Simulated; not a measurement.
# Simulated XPS, UPS and emission spectra of CsPbCl3, part 2 of 3

Wanted: projected DOS of CsPbCl3, weighted into photoemission and X-ray emission spectra, at several levels of theory.

DFT, PBE, plane-wave PAW, default files, scalar-relativistic (the session's first sound run).

So far: The starting structure; Self-consistent run, DOS and bands.

### Step 2. Self-consistent run, DOS and bands (continued)

Valence density in the ac plane at fractional y = 0.500, with atoms of Pb and Cl within 0.2 Å of it. It is the smooth field of the valence electrons, not physical close to the nuclei.

Values in e/Å³, 16 rows by 16 columns, each cell a mean:
```
0.0 0.0 0.0 0.0 0.1 0.5 1.4 1.5 1.1 1.6 1.0 0.3 0.1 0.0 0.0 0.0
0.0 0.0 0.0 0.0 0.1 0.3 0.8 1.4 1.5 1.2 0.6 0.2 0.1 0.0 0.0 0.0
0.0 0.0 0.0 0.0 0.1 0.2 0.4 0.6 0.7 0.5 0.2 0.1 0.0 0.0 0.0 0.0
0.1 0.1 0.1 0.0 0.0 0.1 0.2 0.3 0.3 0.2 0.1 0.1 0.0 0.0 0.1 0.1
0.3 0.3 0.1 0.1 0.1 0.1 0.2 0.4 0.4 0.3 0.2 0.1 0.1 0.1 0.2 0.3
1.1 0.8 0.4 0.2 0.1 0.3 0.7 1.4 1.7 1.1 0.5 0.2 0.1 0.2 0.6 1.0
1.6 1.5 0.8 0.3 0.2 0.5 1.9 4.3 5.1 3.3 1.1 0.3 0.2 0.5 1.2 1.6
0.5 1.5 1.1 0.4 0.3 0.8 3.0 7.0 8.5 5.1 1.7 0.4 0.3 0.7 1.5 1.1
1.1 1.6 1.0 0.4 0.3 0.7 2.5 5.8 7.0 4.3 1.4 0.4 0.3 0.6 1.4 1.5
1.5 1.2 0.6 0.2 0.2 0.4 1.2 2.5 3.0 1.9 0.7 0.2 0.2 0.4 0.8 1.4
0.6 0.4 0.2 0.1 0.1 0.2 0.4 0.7 0.8 0.5 0.3 0.1 0.1 0.2 0.3 0.5
0.2 0.1 0.1 0.0 0.0 0.1 0.2 0.3 0.3 0.2 0.1 0.1 0.0 0.1 0.1 0.1
0.0 0.0 0.0 0.0 0.0 0.1 0.2 0.4 0.4 0.3 0.2 0.1 0.0 0.0 0.0 0.0
0.0 0.0 0.0 0.0 0.1 0.2 0.6 1.0 1.1 0.8 0.4 0.1 0.1 0.0 0.0 0.0
0.0 0.0 0.0 0.0 0.1 0.4 1.2 1.6 1.5 1.5 0.8 0.3 0.1 0.0 0.0 0.0
0.0 0.0 0.0 0.0 0.2 0.6 1.5 1.1 0.5 1.6 1.1 0.3 0.1 0.0 0.0 0.0
```
Columns run along a (5.6 Å), rows up along c (5.6 Å). Atoms in or near the plane, at fractional coordinates: Pb at (0.50, 0.50), Cl at (0.00, 0.50), Cl at (0.50, 0.00).

Electrostatic potential energy in the ac plane at fractional y = 0.500, with atoms of Pb and Cl within 0.2 Å of it. With pseudopotentials it is smooth inside the atoms' cores, unlike the true potential.

Values in eV, 16 rows by 16 columns, each cell a mean:
```
  8   8   9   9   8   2 -23 -42 -45 -37  -9   6   8   9   9   8
  9   9   9   9   8   5  -6 -23 -28 -16   1   7   9   9   9   9
  9   9   9   9   8   7   4   0  -2   2   6   8   9   9   9   9
  8   9   9   8   8   7   5   4   3   4   6   7   8   9   9   8
  5   7   8   8   7   4   1  -3  -5  -1   3   6   7   8   7   6
-13  -5   4   6   5   0 -15 -30 -32 -25  -7   3   6   6   1  -9
-41 -30  -6   4   3 -10 -34 -35 -32 -36 -25  -1   4   2 -16 -37
-45 -41 -14   3   2 -17 -37 -26 -21 -32 -32  -5   3  -2 -28 -45
-44 -36 -11   3   2 -14 -36 -30 -26 -35 -30  -3   4   0 -23 -42
-28 -16   0   5   4  -4 -26 -36 -37 -34 -15   1   5   4  -6 -23
  0   4   6   7   6   3  -4 -14 -17 -10   0   4   7   7   5   2
  8   8   8   8   7   6   4   2   2   3   5   7   8   8   8   8
  9   9   9   9   8   7   5   3   3   4   6   8   8   9   9   9
  9   9   9   9   8   6   0 -11 -14  -6   4   8   9   9   9   9
  8   8   9   9   8   4 -16 -36 -41 -30  -5   7   9   9   9   8
  8   8   9   9   8   0 -28 -44 -45 -41 -13   5   8   9   9   8
```
Columns run along a (5.6 Å; values clipped at the 3rd and 97th percentile), rows up along c (5.6 Å). Atoms in or near the plane, at fractional coordinates: Pb at (0.50, 0.50), Cl at (0.00, 0.50), Cl at (0.50, 0.00).

The spectra weight each projected shell by its atomic cross section (Dirac–Hartree–Slater) and angular factor, for unpolarised light with the analyser at 45° from the beam. Broadening, on top of any smearing of the DOS itself: a Gaussian of 0.1 eV and a Lorentzian of 0.1 eV plus 0.03 times the binding energy (full widths), Fermi edge at 300 K. Curves are cut 10 eV under the photon energy, above any shell that the free atom's threshold puts out of reach, or at the lower edge of the window: 7.3 eV at 21.2 eV, 22.8 eV at 40.8 eV, 22.8 eV at 100 eV, 22.8 eV at 1486.7 eV and 22.8 eV at 9251.7 eV. A star in tables and legends marks shells that hold the states left over by the projection (0.3 % of the filled ones), a stand-in for orbitals that the files don't project on. Dipole terms alone, which is rough above 3 keV; no background, satellites or final-state effects.

How the area divides among the shells (%):

| shell | 21.2 eV | 40.8 eV | 100 eV | 1486.7 eV | 9251.7 eV |
| --- | --- | --- | --- | --- | --- |
| Pb 6s | 0.4 | 0.1 | 0.4 | 1.5 | 4.8 |
| Pb 6p | 2.2 | 0.3 | 0.3 | 0.6 | 1.6 |
| Pb 5d | 0.0 | 90.3 | 48.1 | 61.7 | 57.9 |
| Cs 5s | 0.0 | 0.1 | 1.5 | 3.7 | 8.9 |
| Cs 5p | 0.0 | 3.2 | 3.9 | 10.7 | 15.2 |
| Cl 3s | 0.0 | 1.6 | 9.9 | 10.7 | 9.4 |
| Cl 3p | 97.4 | 4.2 | 35.9 | 11.0 | 2.1 |

At this level the gap is 1.93 eV on the path.

### Step 3. With spin–orbit coupling

This step: DFT, PBE, plane-wave PAW, default files, with spin-orbit coupling.

Spin–orbit coupling splits and shifts levels of heavy atoms, so the bands are solved again with spinors.

The input, input.yaml:

```yaml
crystal:
  lattice:
    - [5.605, 0.0, 0.0]
    - [0.0, 5.605, 0.0]
    - [0.0, 0.0, 5.605]
  atoms:
    - { symbol: Pb, position: [0.5, 0.5, 0.5] }
    - { symbol: Cs, position: [0.0, 0.0, 0.0] }
    - { symbol: Cl, position: [0.5, 0.0, 0.5] }
    - { symbol: Cl, position: [0.0, 0.5, 0.5] }
    - { symbol: Cl, position: [0.5, 0.5, 0.0] }
kpoints:
  mp_grid: { grid: [6, 6, 6] }
  band_path:
    path:
      - [[0.0, 0.0, 0.0], [0.0, 0.5, 0.0], [0.5, 0.5, 0.0], [0.0, 0.0, 0.0], [0.5, 0.5, 0.5], [0.0, 0.5, 0.0]]
      - [[0.5, 0.5, 0.5], [0.5, 0.5, 0.0]]
    npoints: 15
scf:
  occupations: { method: fermi_dirac, width: 0.02 }
  n_extra_bands: 28
hamiltonian:
  xc: pbe
  pseudopotentials: { kind: paw_fr }
output:
  forces: true
  stress: true
  dos:
    projected: true
    de: 0.05
    e_range: [-28, 12]
    nscf_kmesh: { grid: [8, 8, 8] }
    method: { smearing: { sigma: 0.08, scheme: gaussian } }
  fatbands: true
magnetization:
  noncollinear: true
  spin_orbit: true
```

Command:

```
$ dft run input.yaml --threads 2 --pin off --max-ram 4096MiB --backend cpu --events-out ev --progress --plain --runs-dir out
```

Numbers of over 12 decimals in the logs are rounded to 6 here.

Output:

```text
[...]
non-collinear run that drives no moment, with spin-orbit: no starting moment large enough to seed its density (crystal.atoms[].spin), no starting occupations that ask for one, no magnetisation constraint and no magnetic field, so the semilocal B_xc is pinned to zero
Crystal: 5 atoms, lattice volume = 176.087 Å³
Basis set: ecut = 420 eV, 3407 PW (Γ), exchange–correlation on 80×80×80 points (8 copies of the dense FFT grid, shifted against one another)
Bands: 72, of which v1, the nominal top of the filled ones, is band 44 counted from 1 (43 counted from 0)
Symmetry: 48 space group operations + 48 with time reversal
[...]
k-points: 20 of 216
Projection manifold: j_resolved (fully-relativistic pseudo-atomic orbitals)
[...]
SCF iter   1: F=—  HF=-20867.045831 eV  |F-HF|=—  |Δ(HF+E_count)|=         —  Δρ=2.24e-2  dr2=2.14e0  dr2_m=0.00e0 (ungated)  ethr=3.10e-3  |M|=0.00e0 ∫|m|=0.00e0 μB  |m|>n=0.0e0 m-floor=0.0e0 τ_xc=0.0e0  β_m=0.30  ⟨swp⟩=9.0  Hψ=4210  notcnv=0  defer=184
[...]
spin=Noncollinear: Resta preconditioning applied to the charge; magnetization (m_x, m_y, m_z) channels mix plain (no charge-response kernel on spin).
SCF iter   2: F=—  HF=-20866.521416 eV  |F-HF|=—  |Δ(HF+E_count)|=   5.24e-1  Δρ=1.50e-2  dr2=1.14e0  dr2_m=0.00e0 (ungated)  ethr=3.10e-3  |M|=0.00e0 ∫|m|=0.00e0 μB  |m|>n=0.0e0 m-floor=0.0e0 τ_xc=0.0e0  β_m=0.65  ⟨swp⟩=2.3  Hψ=895  notcnv=0  defer=430
[...]
SCF iter   7: F=-20865.972323 eV  HF=-20865.972323 eV  |F-HF|=2.24e-8  |Δ(HF+E_count)|=   1.52e-6  Δρ=5.36e-6  dr2=4.64e-8  dr2_m=0.00e0 (ungated)  ethr=2.27e-10  |M|=0.00e0 ∫|m|=0.00e0 μB  |m|>n=0.0e0 m-floor=0.0e0 τ_xc=0.0e0  ⟨swp⟩=14.9  Hψ=5905  notcnv=0
SCF 1 converged in 7 iterations: F = -20865.972323 eV  dr2 = 4.64e-8
[...]
NSCF: frozen V_eff on 92 k-points
[...]
SCF converged after 7 iterations
Magnetization: |M| = 0.0000 μB,  M = (+0.0000, +0.0000, +0.0000) μB
Absolute magnetization: 0.0000 μB (∫|m|)
  site 0: m = (+0.0000, +0.0000, +0.0000) μB, |m| = 0.0000 μB  (R = 1.16 Å)
  site 1: m = (+0.0000, +0.0000, +0.0000) μB, |m| = 0.0000 μB  (R = 1.63 Å)
  site 2: m = (+0.0000, +0.0000, +0.0000) μB, |m| = 0.0000 μB  (R = 1.16 Å)
  site 3: m = (+0.0000, +0.0000, +0.0000) μB, |m| = 0.0000 μB  (R = 1.16 Å)
  site 4: m = (+0.0000, +0.0000, +0.0000) μB, |m| = 0.0000 μB  (R = 1.16 Å)
Free energy (F): -20865.972323 eV
[...]
Internal energy: -20865.972323 eV  (E = F + TS)
E sigma→0 (E₀):  -20865.972323 eV
Fermi energy:    4.494375 eV
[...]
--- Stress (GPa, compression-positive) ---
        1.651967       0.000000      -0.000000
        0.000000       1.651967       0.000000
        0.000000       0.000000       1.651967
  P = ⅓ Tr σ = 1.6520 GPa (16.520 kbar)
--- Band table (eV; the first three rows and the last of 20) ---
  k-point 0: bands = [... 40 lower, 1.6046, 1.6046, 1.6046, 1.6046, 7.4476, 7.4476, 8.3794, 8.3794, ... 24 higher]
  k-point 1: bands = [... 40 lower, 1.5752, 1.5752, 1.6047, 1.6047, 7.7016, 7.7016, 8.5018, 8.5018, ... 24 higher]
  k-point 2: bands = [... 40 lower, 1.5112, 1.5112, 1.9301, 1.9301, 7.4507, 7.4507, 8.3849, 8.3849, ... 24 higher]
  k-point 19: bands = [... 40 lower, 1.8938, 1.8938, 4.1433, 4.1433, 4.8455, 4.8455, 6.4891, 6.4891, ... 24 higher]
```

The job ended after 4.2 min (2 threads of Arm Neoverse V2, shared host; peak memory 1.4 GiB).

This step gave:

```yaml
free_energy: -20865.9723 eV
fermi_energy: 4.494 eV
gap_by_band_count: 0.7022 eV
pressure: 1.652 GPa
zero_of_energy: Fermi level
dos_at_the_fermi_level: 0 states/eV/cell
gap_on_the_path: 0.702 eV
```

Electronic bands along the path, in eV, zero at the Fermi level; v1 is the highest filled band, c1 the lowest empty one:

| point | v4 | v3 | v2 | v1 | c1 | c2 | c3 | c4 |
| --- | --- | --- | --- | --- | --- | --- | --- | --- |
| Γ | -2.89 | -2.89 | -2.89 | -2.89 | 2.95 | 2.95 | 3.88 | 3.88 |
| 0.47 of the way | -2.94 | -2.94 | -2.84 | -2.84 | 3.37 | 3.37 | 3.75 | 3.75 |
| X | -3.02 | -3.02 | -2.06 | -2.06 | 2.26 | 2.26 | 4.21 | 4.21 |
| 0.47 of the way | -2.83 | -2.83 | -1.86 | -1.86 | 1.97 | 1.97 | 3.84 | 3.84 |
| M | -2.63 | -2.63 | -1.18 | -1.18 | 1.28 | 1.28 | 2.65 | 2.65 |
| 0.47 of the way | -2.82 | -2.82 | -2.54 | -2.54 | 2.85 | 2.85 | 3.92 | 3.92 |
| Γ | -2.89 | -2.89 | -2.89 | -2.89 | 2.95 | 2.95 | 3.88 | 3.88 |
| 0.53 of the way | -2.81 | -2.81 | -2.34 | -2.34 | 2.36 | 2.36 | 3.71 | 3.71 |
| R | -2.60 | -2.60 | -0.35 | -0.35 | 0.35 | 0.35 | 2.00 | 2.00 |
| 0.53 of the way | -2.79 | -2.79 | -1.70 | -1.70 | 1.68 | 1.68 | 3.38 | 3.38 |
| X | -3.02 | -3.02 | -2.06 | -2.06 | 2.26 | 2.26 | 4.21 | 4.21 |
| jump to R | -2.60 | -2.60 | -0.35 | -0.35 | 0.35 | 0.35 | 2.00 | 2.00 |
| 0.47 of the way | -2.62 | -2.62 | -0.96 | -0.96 | 0.93 | 0.93 | 2.28 | 2.28 |
| M | -2.63 | -2.63 | -1.18 | -1.18 | 1.28 | 1.28 | 2.65 | 2.65 |

Of the projections kept (Pb s, Pb p, Cs s, Cs p, Cl s, Cl p, not projected), the largest for each band there; the rest of the weight can lie on other orbitals:

| point | v4 | v3 | v2 | v1 | c1 | c2 | c3 | c4 |
| --- | --- | --- | --- | --- | --- | --- | --- | --- |
| Γ | Cl p 0.99 | Cl p 0.99 | Cl p 0.99 | Cl p 0.99 | Cs s 0.82 | Cs s 0.82 | not projected 1.00 | not projected 1.00 |
| X | Cl p 0.99 | Cl p 0.99 | Cl p 0.78 | Cl p 0.78 | Pb p 0.77 | Pb p 0.77 | Cs s 0.65 | Cs s 0.65 |
| M | Cl p 1.00 | Cl p 1.00 | Cl p 0.70 | Cl p 0.70 | Pb p 0.78 | Pb p 0.78 | Pb p 0.77 | Pb p 0.77 |
| Γ | Cl p 0.99 | Cl p 0.99 | Cl p 0.99 | Cl p 0.99 | Cs s 0.82 | Cs s 0.82 | not projected 1.00 | not projected 1.00 |
| R | Cl p 1.00 | Cl p 1.00 | Cl p 0.66 | Cl p 0.66 | Pb p 0.89 | Pb p 0.89 | Pb p 0.85 | Pb p 0.85 |
| X | Cl p 0.99 | Cl p 0.99 | Cl p 0.78 | Cl p 0.78 | Pb p 0.77 | Pb p 0.77 | Cs s 0.65 | Cs s 0.65 |

The two runs compared:

| quantity | this run | base run | difference |
| --- | --- | --- | --- |
| gap on the path (eV) | 0.702 | 1.9305 | -1.23 |

One result that differs is the gap on the path, 0.702 eV against 1.93 eV.

### Step 4. With PBEsol

This step: DFT, PBEsol, plane-wave PAW, default files, scalar-relativistic.

The run is repeated with PBEsol on the same cell, to see how much the levels hang on the functional.

Changes to input.yaml since step 3:

```diff
@@ -20,6 +20,6 @@
   occupations: { method: fermi_dirac, width: 0.02 }
-  n_extra_bands: 28
+  n_extra_bands: 14
 hamiltonian:
-  xc: pbe
-  pseudopotentials: { kind: paw_fr }
+  xc: pbesol
+  pseudopotentials: { kind: paw }
 output:
@@ -32,6 +32,2 @@
     nscf_kmesh: { grid: [8, 8, 8] }
-    method: { smearing: { sigma: 0.08, scheme: gaussian } }
   fatbands: true
-magnetization:
-  noncollinear: true
-  spin_orbit: true
```

Output:

```text
[...]
Crystal: 5 atoms, lattice volume = 176.087 Å³
Basis set: ecut = 420 eV, 3407 PW (Γ), exchange–correlation on 80×80×80 points (8 copies of the dense FFT grid, shifted against one another)
Bands: 36, of which v1, the nominal top of the filled ones, is band 22 counted from 1 (21 counted from 0)
Symmetry: 48 space group operations
[...]
k-points: 20 of 216
[...]
SCF iter   1: F=—  HF=-20530.632394 eV  |F-HF|=—  |Δ(HF+E_count)|=         —  Δρ=3.09e-3  dr2=2.63e-2  ethr=1.77e-3  ⟨swp⟩=7.2  Hψ=3878  notcnv=0  defer=42
[...]
SCF iter   6: F=-20530.623308 eV  HF=-20530.623308 eV  |F-HF|=6.87e-9  |Δ(HF+E_count)|=   9.42e-7  Δρ=1.70e-6  dr2=5.73e-9  ethr=2.27e-10  ⟨swp⟩=12.7  Hψ=4286  notcnv=0
SCF 1 converged in 6 iterations: F = -20530.623308 eV  dr2 = 5.73e-9
[...]
SCF converged after 6 iterations
Free energy (F): -20530.623308 eV
[...]
Internal energy: -20530.623308 eV  (E = F + TS)
E sigma→0 (E₀):  -20530.623308 eV
Fermi energy:    4.910077 eV
[...]
--- Stress (GPa, compression-positive) ---
        0.187171       0.000000       0.000000
        0.000000       0.187171       0.000000
        0.000000       0.000000       0.187171
  P = ⅓ Tr σ = 0.1872 GPa (1.872 kbar)
--- Band table (eV; the first three rows and the last of 20) ---
  k-point 0: bands = [... 18 lower, 1.3775, 1.4866, 1.4866, 1.4866, 7.2248, 8.2174, 8.2174, 9.1073, ... 10 higher]
  k-point 1: bands = [... 18 lower, 1.3520, 1.4585, 1.4585, 1.4943, 7.4865, 8.4021, 8.4146, 9.1918, ... 10 higher]
  k-point 2: bands = [... 18 lower, 1.3009, 1.4022, 1.4022, 1.8274, 7.6642, 8.3256, 8.8710, 8.9612, ... 10 higher]
  k-point 19: bands = [... 18 lower, 1.8139, 1.8139, 1.8139, 4.0212, 5.8210, 5.8210, 5.8210, 8.9913, ... 10 higher]
```

It took 17 s on 2 threads; peak memory 0.56 GiB.

This step gave:

* free energy: -20530.6233 eV
* Fermi energy: 4.910 eV
* pressure: 0.1872 GPa
* gap on the k-mesh: 1.800 eV
* zero of energy: valence-band maximum
* share of occupied states in no projected shell: 0.0031 of the occupied states in the window
* gap on the path: 1.800 eV
* least direct gap on the path: 1.800 eV

Electronic bands along the path, in eV, zero at the valence-band maximum; v1 is the highest filled band, c1 the lowest empty one:

| point | v4 | v3 | v2 | v1 | c1 | c2 | c3 | c4 |
| --- | --- | --- | --- | --- | --- | --- | --- | --- |
| Γ | -2.64 | -2.54 | -2.54 | -2.54 | 3.20 | 4.20 | 4.20 | 5.09 |
| 0.47 of the way | -2.69 | -2.58 | -2.58 | -2.47 | 3.67 | 4.53 | 4.56 | 4.84 |
| X | -2.75 | -2.65 | -2.65 | -1.70 | 2.92 | 4.58 | 5.13 | 5.23 |
| 0.47 of the way | -2.73 | -2.65 | -2.42 | -1.50 | 2.68 | 4.12 | 5.00 | 5.03 |
| M | -2.84 | -2.77 | -2.22 | -0.82 | 2.40 | 2.40 | 4.82 | 5.30 |
| 0.47 of the way | -2.68 | -2.63 | -2.41 | -2.18 | 3.91 | 3.98 | 4.55 | 5.02 |
| Γ | -2.64 | -2.54 | -2.54 | -2.54 | 3.20 | 4.20 | 4.20 | 5.09 |
| 0.53 of the way | -2.44 | -2.44 | -2.41 | -1.98 | 3.61 | 3.61 | 3.75 | 4.82 |
| R | -2.21 | -2.21 | -2.21 | 0.00 | 1.80 | 1.80 | 1.80 | 4.97 |
| 0.53 of the way | -2.52 | -2.48 | -2.38 | -1.33 | 2.43 | 3.74 | 3.88 | 5.07 |
| X | -2.75 | -2.65 | -2.65 | -1.70 | 2.92 | 4.58 | 5.13 | 5.23 |
| jump to R | -2.21 | -2.21 | -2.21 | 0.00 | 1.80 | 1.80 | 1.80 | 4.97 |
| 0.47 of the way | -2.41 | -2.41 | -2.21 | -0.59 | 2.07 | 2.07 | 3.25 | 5.30 |
| M | -2.84 | -2.77 | -2.22 | -0.82 | 2.40 | 2.40 | 4.82 | 5.30 |

Of the projections kept (Pb s, Pb p, Cs s, Cs p, Cl s, Cl p, not projected), the largest for each band there; the rest of the weight can lie on other orbitals:

| point | v4 | v3 | v2 | v1 | c1 | c2 | c3 | c4 |
| --- | --- | --- | --- | --- | --- | --- | --- | --- |
| Γ | Cl p 1.00 | Cl p 0.99 | Cl p 0.99 | Cl p 0.99 | Cs s 0.81 | not projected 1.00 | not projected 1.00 | not projected 1.00 |
| X | Cl p 0.98 | Cl p 0.99 | Cl p 0.99 | Cl p 0.79 | Pb p 0.78 | Cs s 0.75 | not projected 0.99 | Pb p 0.62 |
| M | Cl p 0.99 | Cl p 0.98 | Cl p 1.00 | Cl p 0.71 | Pb p 0.78 | Pb p 0.78 | Pb p 0.67 | not projected 1.00 |
| Γ | Cl p 1.00 | Cl p 0.99 | Cl p 0.99 | Cl p 0.99 | Cs s 0.81 | not projected 1.00 | not projected 1.00 | not projected 1.00 |
| R | Cl p 1.00 | Cl p 1.00 | Cl p 1.00 | Cl p 0.66 | Pb p 0.86 | Pb p 0.86 | Pb p 0.86 | Cs s 0.78 |
| X | Cl p 0.98 | Cl p 0.99 | Cl p 0.99 | Cl p 0.79 | Pb p 0.78 | Cs s 0.75 | not projected 0.99 | Pb p 0.62 |

Simulated valence spectra by photon energy, shown to 13 eV, since a deeper line would dwarf them at some energies; the 100 % can be that line's tail at the edge; this run's widths, added to any smearing of the DOS itself: Gaussian 0.2 eV, Lorentzian 0.1 eV plus 0.05 an eV of depth. The intensity by binding energy, zero at the valence-band maximum; values in % of the maximum within 13 eV:

| binding energy (eV) | 21.2 eV | 60 eV | 150 eV | 1486.7 eV | 5414.7 eV |
| --- | --- | --- | --- | --- | --- |
| -1 | 0.375 | 1.02 | 0.439 | 0.583 | 0.393 |
| 0 | 0.792 | 1.53 | 0.864 | 0.916 | 0.579 |
| 1 | 5.98 | 6.95 | 6.02 | 5.10 | 3.48 |
| 2 | 18.6 | 19.7 | 18.7 | 12.1 | 4.99 |
| 3 | 64.9 | 66.6 | 64.9 | 37.5 | 10.3 |
| 4 | 18.7 | 20.5 | 18.0 | 12.8 | 6.14 |
| 5 | 4.27 | 5.93 | 4.28 | 4.01 | 2.49 |
| 6 | 0.844 | 3.18 | 1.32 | 2.95 | 2.55 |
| 7 | 0.544 | 5.01 | 2.15 | 7.79 | 7.85 |
| 8 | - | 33.7 | 17.5 | 86.0 | 86.2 |
| 9 | - | 7.76 | 3.20 | 12.1 | 12.2 |
| 10 | - | 5.48 | 1.04 | 4.31 | 3.91 |
| 11 | - | 6.85 | 0.947 | 3.97 | 3.34 |
| 12 | - | 10.1 | 1.32 | 5.36 | 4.33 |

Maxima picked by a test of local sharpness, so broad peaks and shoulders can be missing; peaks within 0.45 eV of a curve's cut are left out. Valence peaks, by row:

| photon energy (eV) | binding energy (eV) | height (% of the maximum within 13 eV) | main shell | its share (%) |
| --- | --- | --- | --- | --- |
| 21.2 | 4.411 | 21.28 | Cl 3p | 90.41 |
| 21.2 | 2.611 | 100 | Cl 3p | 99.63 |
| 60 | 16.61 | 770 | Pb 5d | 99.57 |
| 60 | 8.111 | 38.71 | Cs 5p | 80.49 |
| 60 | 4.411 | 22.64 | Cl 3p | 83.01 |
| 60 | 2.611 | 100 | Cl 3p | 97.21 |
| 150 | 21.36 | 4.408 | Cs 5s | 89.08 |
| 150 | 16.61 | 33.35 | Pb 5d | 91.85 |
| 150 | 14.61 | 27.08 | Cl 3s | 89.85 |
| 150 | 8.111 | 20.04 | Cs 5p | 76.15 |
| 150 | 4.411 | 20 | Cl 3p | 96.27 |
| 150 | 2.611 | 100 | Cl 3p | 99.62 |
| 1487 | 21.36 | 19.21 | Cs 5s | 83.6 |
| 1487 | 16.61 | 282 | Pb 5d | 98.09 |
| 1487 | 14.66 | 72.06 | Cl 3s | 67.42 |
| 1487 | 8.111 | 100 | Cs 5p | 91.12 |
| 1487 | 4.411 | 14.35 | Cl 3p | 72.88 |
| 1487 | 2.611 | 56.1 | Cl 3p | 96.4 |
| 5415 | 21.36 | 24.08 | Cs 5s | 89.38 |
| 5415 | 16.61 | 230.3 | Pb 5d | 98.29 |
| 5415 | 14.66 | 53.6 | Cl 3s | 62.53 |
| 5415 | 8.111 | 100 | Cs 5p | 89.82 |
| 5415 | 4.411 | 7.357 | Pb 6p | 47.27 |
| 5415 | 2.611 | 14.08 | Cl 3p | 84.29 |

Spectra as before, but with a recipe of its own (widths, and in some runs the light), which changes peak heights and what is resolved: Gaussian 0.2 eV, Lorentzian 0.1 eV plus 0.05 times the binding energy, linear light, analyser at 54.7°, Fermi edge at 300 K; some photon energies differ too.

Side by side:

| quantity | this run | base run | difference |
| --- | --- | --- | --- |
| gap on the path (eV) | 1.7998 | 1.9305 | -0.131 |
| least direct gap on the path (eV) | 1.7998 | 1.9305 | -0.131 |
| gap on the k-mesh (eV) | 1.7998 | 1.9305 | -0.131 |

The two runs differ clearly in the gap on the k-mesh: 1.80 eV against 1.93 eV.

At this level the gap is 1.80 eV on the path.

[end of part 2 of 3]

[Logs are printed without paths, hosts, clocks, repeated set-up lines and the standing remarks that a program may print on its own settings, such as how far it seeks lower states.]

[Hosts, paths, dates, database ids (printed as entryN), source tags and the programs' standing remarks are cut or masked in the printed files.]

[Maps of the electrostatic potential energy from the program leave out the sawtooth potential of an applied field or a dipole correction, so their vacuum need not be flat; work functions include it.]

[Peak lists hold at most the 14 tallest peaks of each spectrum; further lines can be left out.]
